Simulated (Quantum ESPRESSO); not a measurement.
# Simulated XPS, UPS and emission spectra of Ta2N, part 4 of 13

Wanted: projected DOS of Ta2N, weighted into photoemission and X-ray emission spectra, at several levels of theory.

Quantum ESPRESSO 7.5; DFT, PBE, plane waves, ultrasoft GBRV pseudopotentials, scalar-relativistic (the session's first sound run).

So far. Step 2 (The base run: self-consistent run): The run ends at a pressure of -2.96 GPa, with forces up to 0.091 eV/Å.

## Step 4: Projected DOS and spectra (continued)

The intensity has structure finer than the step of the table below, so its rows give means over 1 eV, whole bins alone (the curve runs from -19.1 to 1.42 eV). Peaks (eV: height): Ta L-beta5 -2.5: 100.0; N K -8.0: 45.8, -6.4: 99.4; N K, E along x -8.0: 55.7, -6.3: 101; N K, E along y -8.0: 55.7, -6.3: 101; N K, E along z -6.6: 151.

Shapes are the site's partial DOS without matrix elements, which overweights lines from ligand s bands. Intensity against emission energy less the core level's binding energy, zero at the Fermi level; means over each step; values in % of the unpolarised maximum:

```
emission energy less the core level's binding energy (eV)  Ta L-beta5     N K  N K, E along x  N K, E along y  N K, E along z
                                                      -18        9.17  0.0237          0.0239          0.0239          0.0231
                                                      -17        11.2  0.0405          0.0456          0.0456          0.0303
                                                      -16        11.8  0.0362          0.0370          0.0370          0.0345
                                                      -15        11.5  0.0442          0.0446          0.0446          0.0432
                                                      -14        11.6  0.0579          0.0586          0.0586          0.0565
                                                      -13        12.7  0.0797          0.0809          0.0809          0.0771
                                                      -12        15.2   0.117           0.120           0.120           0.112
                                                      -11        19.5   0.193           0.198           0.198           0.182
                                                      -10        26.2   0.400           0.415           0.415           0.372
                                                       -9        35.8    4.11            3.90            3.90            4.53
                                                       -8        47.2    35.3            41.9            41.9            22.0
                                                       -7        57.3    51.4            41.4            41.4            71.6
                                                       -6        64.9    47.8            51.7            51.7            40.1
                                                       -5        73.3    1.31            1.40            1.40            1.14
                                                       -4        86.1    2.72            2.73            2.73            2.70
                                                       -3        97.5    5.02            4.39            4.39            6.25
                                                       -2        97.7    5.87            5.54            5.54            6.53
                                                       -1        85.2    2.24            2.09            2.09            2.54
                                                        0        66.0    1.71            1.63            1.63            1.77
```

Window up to 9.4 eV. Shell moments, by row:

```csv
element,shell,occupied states an atom,centre of occupied part (eV),rms width of occupied part (eV),centre up to the window's top (eV),rms width up to the window's top (eV)
Ta,6s,0.3771,-7.552,4.711,1.963,7.716
Ta,6p,0.9241,-6.626,5.479,-1.036,7.727
Ta,5d,3.636,-3.988,3.522,0.5925,4.444
N,2s,1.268,-15.98,2.978,-9.189,10.03
N,2p,3.827,-6.466,1.668,-3.204,5.274
```

Shapes are the site's partial DOS without matrix elements, which overweights lines from ligand s bands. Emission peaks, by row:

```
          line  energy (eV)  height (%)
    Ta L-beta5       -2.454         100
           N K       -7.954       46.11
           N K       -6.404         100
           N K       -1.804       6.799
N K, E along x       -7.954       56.11
N K, E along x       -6.204       103.1
N K, E along x       -2.404       5.883
N K, E along x       -1.804       6.211
N K, E along y       -7.954       56.11
N K, E along y       -6.204       103.1
N K, E along y       -2.404       5.883
N K, E along y       -1.804       6.211
N K, E along z       -8.004       26.34
N K, E along z       -6.554       154.3
N K, E along z       -1.804       7.978
```

Recipe: projected DOS times atomic cross section and asymmetry factor (unpolarised light, 54.7° from the beam), occupied states only, Fermi edge at 77 K, a Lorentzian width of 0.2 eV growing by 0 eV per eV of binding energy, and a resolution of 0.6 eV. The files freeze Ta 4f, so the spectra stop above those lines. Curves are cut 10 eV under the photon energy, above any shell that the free atom's threshold puts out of reach, or at the lower edge of the window: 11.2 eV at 21.2 eV, 19.1 eV at 40.8 eV, 19.1 eV at 400 eV, 19.1 eV at 1486.7 eV and 19.1 eV at 9251.7 eV. Matrix elements of the solid and inelastic losses aren't modelled, nor non-dipole terms, which matter above 3 keV.

Share of each shell in the spectrum's area (%), by photon energy:

| shell | 21.2 eV | 40.8 eV | 400 eV | 1486.7 eV | 9251.7 eV |
| --- | --- | --- | --- | --- | --- |
| Ta 6s | 0.0 | 0.1 | 1.6 | 1.7 | 7.3 |
| Ta 6p | 0.7 | 0.5 | 1.3 | 1.6 | 5.2 |
| Ta 5d | 74.8 | 63.8 | 57.8 | 88.4 | 83.6 |
| N 2s | 0.0 | 4.1 | 26.1 | 7.2 | 3.8 |
| N 2p | 24.5 | 31.6 | 13.2 | 1.0 | 0.1 |

At the Fermi level the DOS is 1.15 states/eV a cell, and on the broadened curves Ta 5d holds 89 % of the total there.

## Step 5: The base run: bands

The bands are solved at chosen points on the fixed potential.

File bands.in:

```
&control
  calculation = 'bands'
  prefix = 'pes'
  outdir = './tmp'
  pseudo_dir = './pp'
  verbosity = 'high'
/
&system
  ibrav = 0
  nat = 3
  ntyp = 3
  ecutwfc = 40.0
  ecutrho = 200.0
  occupations = 'smearing'
  nbnd = 26
  smearing = 'fd'
  degauss = 0.00367
  nspin = 2
  starting_magnetization(1) = 0.046
  starting_magnetization(2) = -0.046
/
&electrons
  conv_thr = 1.8e-08
  mixing_beta = 0.3
  electron_maxstep = 120
  diago_full_acc = .true.
/
ATOMIC_SPECIES
Ta 180.9479 ta_pbe_v1.uspp.F.UPF
Ta1 180.9479 ta_pbe_v1.uspp.F.UPF
N 14.0070 n_pbe_v1.2.uspp.F.UPF
CELL_PARAMETERS angstrom
 3.112861506 0.000000000 0.000000000
 -1.556430753 2.695817143 0.000000000
 0.000000000 0.000000000 4.869841000
ATOMIC_POSITIONS crystal
Ta 0.333333333 0.666666667 0.254711000
Ta1 0.666666667 0.333333333 0.745289000
N 0.000000000 0.000000000 0.000000000
K_POINTS crystal
93
 0.00000000 0.00000000 0.00000000 1
 0.05000000 0.00000000 0.00000000 1
 0.10000000 0.00000000 0.00000000 1
 0.15000000 0.00000000 0.00000000 1
 0.20000000 0.00000000 0.00000000 1
 0.25000000 0.00000000 0.00000000 1
 ! [... 85 more points ...]
 0.33333300 0.33333300 0.05000000 1
 0.33333300 0.33333300 0.00000000 1
```

Started as:

```sh
> OMP_NUM_THREADS=1 mpirun -n 4 pw.x -nk 4 -in bands.in > bands.out
```

Log:

```text
[banner, memory and clock lines left out]
Program PWSCF v.7.5 starts

          URL

     Atomic positions and unit cell read from directory:
     ./tmp/pes.save/

     Message from routine setup:
     using ibrav=0 with symmetry is DISCOURAGED, use correct ibrav instead

     G-vector sticks info

     bravais-lattice index     =            0
     lattice parameter (alat)  =       5.8825  a.u.
     unit-cell volume          =     275.7793 (a.u.)^3
     number of atoms/cell      =            3
     number of atomic types    =            3
     number of electrons       =        31.00
     number of Kohn-Sham states=           26
     kinetic-energy cutoff     =      40.0000  Ry
     charge density cutoff     =     200.0000  Ry
     Exchange-correlation= SLA  PW   PBE  PBE
                           (   1   4   3   4   0   0   0)

     celldm(1)=   5.882456  celldm(2)=   0.000000  celldm(3)=   0.000000
     celldm(4)=   0.000000  celldm(5)=   0.000000  celldm(6)=   0.000000

     crystal axes: (cart. coord. in units of alat)
               a(1) = (   1.000000   0.000000   0.000000 )
               a(2) = (  -0.500000   0.866025   0.000000 )
               a(3) = (   0.000000   0.000000   1.564426 )

     reciprocal axes: (cart. coord. in units 2 pi/alat)
               b(1) = (  1.000000  0.577350 -0.000000 )
               b(2) = (  0.000000  1.154701  0.000000 )
               b(3) = (  0.000000 -0.000000  0.639212 )

     PseudoPot. # 1 for Ta read from file:
     ./pp/ta_pbe_v1.uspp.F.UPF
     Pseudo is Ultrasoft + core correction, Zval = 13.0
     Generated by new atomic code, or converted to UPF format
     Using radial grid of  921 points,  7 beta functions with:
                l(1) =   0
                l(2) =   0
                l(3) =   1
                l(4) =   1
                l(5) =   2
                l(6) =   2
                l(7) =   3
     Q(r) pseudized with  6 coefficients,  rinner =    1.300   1.300   1.300
                                                       1.300   1.300   1.300
                                                       1.300

     PseudoPot. # 2 for Ta read from file:
     ./pp/ta_pbe_v1.uspp.F.UPF
     Pseudo is Ultrasoft + core correction, Zval = 13.0
     Generated by new atomic code, or converted to UPF format
     Using radial grid of  921 points,  7 beta functions with:
                l(1) =   0
                l(2) =   0
                l(3) =   1
                l(4) =   1
                l(5) =   2
                l(6) =   2
                l(7) =   3
     Q(r) pseudized with  6 coefficients,  rinner =    1.300   1.300   1.300
                                                       1.300   1.300   1.300
                                                       1.300

     PseudoPot. # 3 for N  read from file:
     ./pp/n_pbe_v1.2.uspp.F.UPF
     Pseudo is Ultrasoft + core correction, Zval =  5.0
     Generated by new atomic code, or converted to UPF format
     Using radial grid of  729 points,  4 beta functions with:
                l(1) =   0
                l(2) =   0
                l(3) =   1
                l(4) =   1
     Q(r) pseudized with  8 coefficients,  rinner =    0.900   0.900   0.900

     atomic species   valence    mass     pseudopotential
     Ta               13.00   180.94790     Ta( 1.00)
     Ta1              13.00   180.94790     Ta( 1.00)
     N                 5.00    14.00700     N ( 1.00)

     Starting magnetic structure
     atomic species   magnetization
     Ta              0.046
     Ta1            -0.046
     N               0.000

      6 Sym. Ops. (no inversion) found

                                    s                        frac. trans.

      isym =  1     identity

 cryst.   s( 1) = (     1          0          0      )
                  (     0          1          0      )
                  (     0          0          1      )

 cart.    s( 1) = (  1.0000000 -0.0000000  0.0000000 )
                  (  0.0000000  1.0000000  0.0000000 )
                  (  0.0000000  0.0000000  1.0000000 )

      isym =  2     120 deg rotation - cryst. axis [0,0,1]

 cryst.   s( 2) = (     0          1          0      )
                  (    -1         -1          0      )
                  (     0          0          1      )

 cart.    s( 2) = ( -0.5000000 -0.8660254  0.0000000 )
                  (  0.8660254 -0.5000000  0.0000000 )
                  (  0.0000000  0.0000000  1.0000000 )

      isym =  3     120 deg rotation - cryst. axis [0,0,-1]

 cryst.   s( 3) = (    -1         -1          0      )
                  (     1          0          0      )
                  (     0          0          1      )

 cart.    s( 3) = ( -0.5000000  0.8660254  0.0000000 )
                  ( -0.8660254 -0.5000000  0.0000000 )
                  (  0.0000000  0.0000000  1.0000000 )

      isym =  4     inv. 180 deg rotation - cart. axis [1,0,0]

 cryst.   s( 4) = (    -1          0          0      )
                  (     1          1          0      )
                  (     0          0          1      )

 cart.    s( 4) = ( -1.0000000 -0.0000000  0.0000000 )
                  (  0.0000000  1.0000000  0.0000000 )
                  (  0.0000000  0.0000000  1.0000000 )

      isym =  5     inv. 180 deg rotation - cryst. axis [0,1,0]

 cryst.   s( 5) = (     1          1          0      )
                  (     0         -1          0      )
                  (     0          0          1      )

 cart.    s( 5) = (  0.5000000  0.8660254  0.0000000 )
                  (  0.8660254 -0.5000000  0.0000000 )
                  (  0.0000000  0.0000000  1.0000000 )

      isym =  6     inv. 180 deg rotation - cryst. axis [1,1,0]

 cryst.   s( 6) = (     0         -1          0      )
                  (    -1          0          0      )
                  (     0          0          1      )

 cart.    s( 6) = (  0.5000000 -0.8660254  0.0000000 )
                  ( -0.8660254 -0.5000000  0.0000000 )
                  (  0.0000000  0.0000000  1.0000000 )

   Cartesian axes

     site n.     atom                  positions (alat units)
         1        Ta     tau(   1) = (  -0.0000000   0.5773503   0.3984765  )
         2        Ta1    tau(   2) = (   0.5000000   0.2886751   1.1659494  )
         3        N      tau(   3) = (   0.0000000   0.0000000   0.0000000  )

   Crystallographic axes

     site n.     atom                  positions (cryst. coord.)
         1        Ta     tau(   1) = (  0.3333333  0.6666667  0.2547110  )
         2        Ta1    tau(   2) = (  0.6666667  0.3333333  0.7452890  )
         3        N      tau(   3) = (  0.0000000  0.0000000  0.0000000  )

     number of k points=    93  Fermi-Dirac smearing, width (Ry)=  0.0037
[...]
k(   14) = (   0.4499999   0.3752775   0.0000000), wk =   0.0107527
        k(   15) = (   0.4333332   0.4041450   0.0000000), wk =   0.0107527
        k(   16) = (   0.4166665   0.4330124   0.0000000), wk =   0.0107527
[...]
cryst. coord.
[...]
k(   86) = (   0.3333330   0.3333330   0.3500000), wk =   0.0107527
        k(   87) = (   0.3333330   0.3333330   0.3000000), wk =   0.0107527
        k(   88) = (   0.3333330   0.3333330   0.2500000), wk =   0.0107527
        k(   89) = (   0.3333330   0.3333330   0.2000000), wk =   0.0107527
        k(   90) = (   0.3333330   0.3333330   0.1500000), wk =   0.0107527
        k(   91) = (   0.3333330   0.3333330   0.1000000), wk =   0.0107527
        k(   92) = (   0.3333330   0.3333330   0.0500000), wk =   0.0107527
        k(   93) = (   0.3333330   0.3333330   0.0000000), wk =   0.0107527

     Dense  grid:    13115 G-vectors     FFT dimensions: (  27,  27,  45)

     Smooth grid:     9427 G-vectors     FFT dimensions: (  24,  24,  40)

     Dynamical RAM for                 wfc:       0.47 MB

     Dynamical RAM for     wfc (w. buffer):       0.47 MB

     Dynamical RAM for           str. fact:       0.60 MB

     Dynamical RAM for           local pot:       0.00 MB

     Dynamical RAM for          nlocal pot:       1.04 MB

     Dynamical RAM for                qrad:       6.36 MB

     Dynamical RAM for          rho,v,vnew:       2.70 MB

     Dynamical RAM for           G-vectors:       0.82 MB

     Dynamical RAM for          h,s,v(r/c):       0.12 MB

     Dynamical RAM for          <psi|beta>:       0.02 MB

     Dynamical RAM for                 psi:       0.93 MB

     Dynamical RAM for                hpsi:       0.93 MB

     Dynamical RAM for                spsi:       0.93 MB

     Dynamical RAM for      wfcinit/wfcrot:       0.95 MB

     Dynamical RAM for           addusdens:      18.01 MB

     Generating pointlists ...
     new r_m :   0.2894 (alat units)  1.7022 (a.u.) for type    1
     new r_m :   0.2894 (alat units)  1.7022 (a.u.) for type    2
     new r_m :   0.2894 (alat units)  1.7022 (a.u.) for type    3

     The potential is recalculated from file :
     ./tmp/pes.save/charge-density

     negative rho (up, down):  9.937E-02 9.937E-02
     Starting wfcs are   30 randomized atomic wfcs

     Band Structure Calculation
     Davidson diagonalization with overlap

     Computing kpt #:     1  of    47 on this pool

     Computing kpt #:     2  of    47 on this pool

     Computing kpt #:     3  of    47 on this pool

     Computing kpt #:     4  of    47 on this pool

     Computing kpt #:     5  of    47 on this pool

     Computing kpt #:     6  of    47 on this pool

     Computing kpt #:     7  of    47 on this pool

     Computing kpt #:     8  of    47 on this pool

     Computing kpt #:     9  of    47 on this pool

     Computing kpt #:    10  of    47 on this pool

     Computing kpt #:    11  of    47 on this pool

     Computing kpt #:    12  of    47 on this pool

     Computing kpt #:    13  of    47 on this pool

     Computing kpt #:    14  of    47 on this pool

     Computing kpt #:    15  of    47 on this pool

     Computing kpt #:    16  of    47 on this pool

[...]
Computing kpt #:    40  of    47 on this pool

     Computing kpt #:    41  of    47 on this pool

     Computing kpt #:    42  of    47 on this pool

     Computing kpt #:    43  of    47 on this pool

     Computing kpt #:    44  of    47 on this pool

     Computing kpt #:    45  of    47 on this pool

     Computing kpt #:    46  of    47 on this pool

     Computing kpt #:    47  of    47 on this pool

     ethr =  5.81E-11,  avg # of iterations = 23.5

     End of band structure calculation

 ------ SPIN UP ------------

          k = 0.0000 0.0000 0.0000 (  1153 PWs)   bands (ev):

   -49.0983 -49.0221 -16.0947 -15.3833 -15.3833 -15.2585 -15.2585 -15.1409
     2.1752  11.1923  13.5431  13.5431  14.6098  18.9361  19.3570  19.3570
    19.8455  19.8669  19.8669  20.7410  20.7410  24.4777  26.3099  26.3099
    29.4457  32.4889

          k = 0.0500 0.0289 0.0000 (  1147 PWs)   bands (ev):

   -49.0970 -49.0216 -16.0872 -15.3979 -15.3884 -15.2732 -15.2595 -15.1437
     2.2022  11.2520  13.3013  13.5449  14.8349  18.8106  18.9660  19.4264
    19.6852  19.7450  20.4265  20.8776  20.9472  24.5004  26.2764  26.3912
    29.4039  32.5872

          k = 0.1000 0.0577 0.0000 (  1157 PWs)   bands (ev):

   -49.0933 -49.0204 -16.0659 -15.4415 -15.4040 -15.3163 -15.2631 -15.1527
     2.2789  11.4232  12.8540  13.5464  15.2301  18.1269  18.8907  19.5644
    19.5675  19.6327  20.8399  21.3784  21.4463  24.4792  26.1768  26.6911
    29.2692  32.8866

          k = 0.1500 0.0866 0.0000 (  1162 PWs)   bands (ev):

   -49.0874 -49.0185 -16.0309 -15.5095 -15.4273 -15.3816 -15.2693 -15.1674
     2.3936  11.6794  12.4117  13.5390  15.5841  17.5246  18.5374  19.4764
    19.8003  19.9694  21.0365  21.8767  22.2652  24.3299  26.0146  27.2023
    29.0731  33.0684

          k = 0.2000 0.1155 0.0000 (  1164 PWs)   bands (ev):

   -49.0798 -49.0164 -15.9844 -15.5948 -15.4611 -15.4554 -15.2782 -15.1886
     2.5293  11.8825  12.1357  13.5138  15.8149  17.0592  18.1530  19.5259
    20.1994  20.4252  21.2271  22.3798  23.0914  24.1201  25.7934  27.6017
    29.0734  32.3660

          k = 0.2500 0.1443 0.0000 (  1170 PWs)   bands (ev):

   -49.0710 -49.0143 -15.9294 -15.6895 -15.5461 -15.4851 -15.2898 -15.2159
[...]
29.6339  31.6267

          k = 0.3000 0.1732 0.0000 (  1174 PWs)   bands (ev):

[...]
30.3418  31.0315

          k = 0.3500 0.2021 0.0000 (  1172 PWs)   bands (ev):

[...]
30.1594  31.1713

          k = 0.4000 0.2309 0.0000 (  1172 PWs)   bands (ev):

[...]
29.7220  30.5420

          k = 0.4500 0.2598 0.0000 (  1176 PWs)   bands (ev):

[...]
29.0761  29.8808

          k = 0.5000 0.2887 0.0000 (  1188 PWs)   bands (ev):

[...]
28.2404  29.7877

          k = 0.4833 0.3175 0.0000 (  1188 PWs)   bands (ev):

[...]
28.2658  29.8196

          k = 0.4667 0.3464 0.0000 (  1184 PWs)   bands (ev):

[...]
28.3314  29.9170

          k = 0.4500 0.3753 0.0000 (  1180 PWs)   bands (ev):

[...]
28.4139  30.0813

          k = 0.4333 0.4041 0.0000 (  1182 PWs)   bands (ev):

[...]
28.4935  30.3026

          k = 0.4167 0.4330 0.0000 (  1182 PWs)   bands (ev):

[...]
28.6492  30.5518

[...]
28.8879  30.7450

          k = 0.3333 0.5773 0.0000 (  1188 PWs)   bands (ev):

[...]
28.9430  30.7589

 ------ SPIN DOWN ----------

          k = 0.0000 0.0000 0.0000 (  1153 PWs)   bands (ev):

[...]
29.4457  32.4889

          k = 0.0500 0.0289 0.0000 (  1147 PWs)   bands (ev):

[...]
29.4039  32.5872

          k = 0.1000 0.0577 0.0000 (  1157 PWs)   bands (ev):

[...]
29.2692  32.8866

          k = 0.1500 0.0866 0.0000 (  1162 PWs)   bands (ev):

[...]
19.8003  19.9694  21.0365  21.8767  22.2652  24.3299  26.0146  27.2023
    29.0731  33.0684

          k = 0.2000 0.1155 0.0000 (  1164 PWs)   bands (ev):

   -49.0798 -49.0164 -15.9844 -15.5948 -15.4611 -15.4554 -15.2782 -15.1886
     2.5293  11.8825  12.1357  13.5138  15.8149  17.0592  18.1530  19.5259
    20.1994  20.4252  21.2271  22.3798  23.0914  24.1201  25.7934  27.6017
    29.0734  32.3660

          k = 0.2500 0.1443 0.0000 (  1170 PWs)   bands (ev):

   -49.0710 -49.0143 -15.9294 -15.6895 -15.5461 -15.4851 -15.2898 -15.2159
     2.6672  11.6529  12.3789  13.4681  15.8392  16.8127  17.8770  19.7211
    20.6481  20.9807  21.4337  22.8486  23.7148  24.1142  25.5166  27.4658
    29.6339  31.6267

          k = 0.3000 0.1732 0.0000 (  1174 PWs)   bands (ev):

   -49.0618 -49.0126 -15.8738 -15.7785 -15.6277 -15.5140 -15.3020 -15.2496
[... further rows ...]
```

Wall time 12 s (4 MPI ranks of Arm Neoverse V2, shared host); 46 s of CPU time.

[end of part 4 of 13]

[Logs are printed without paths, hosts, clocks, repeated set-up lines and the standing remarks that a program may print on its own settings, such as how far it seeks lower states.]

[Hosts, paths, dates, database ids (printed as entryN), source tags and the programs' standing remarks are cut or masked in the printed files.]

[Maps of the electrostatic potential energy from the unnamed code leave out the sawtooth potential of an applied field or a dipole correction, so their vacuum need not be flat; work functions include it.]

[Peak lists hold at most the 14 tallest peaks of each spectrum; further lines can be left out.]
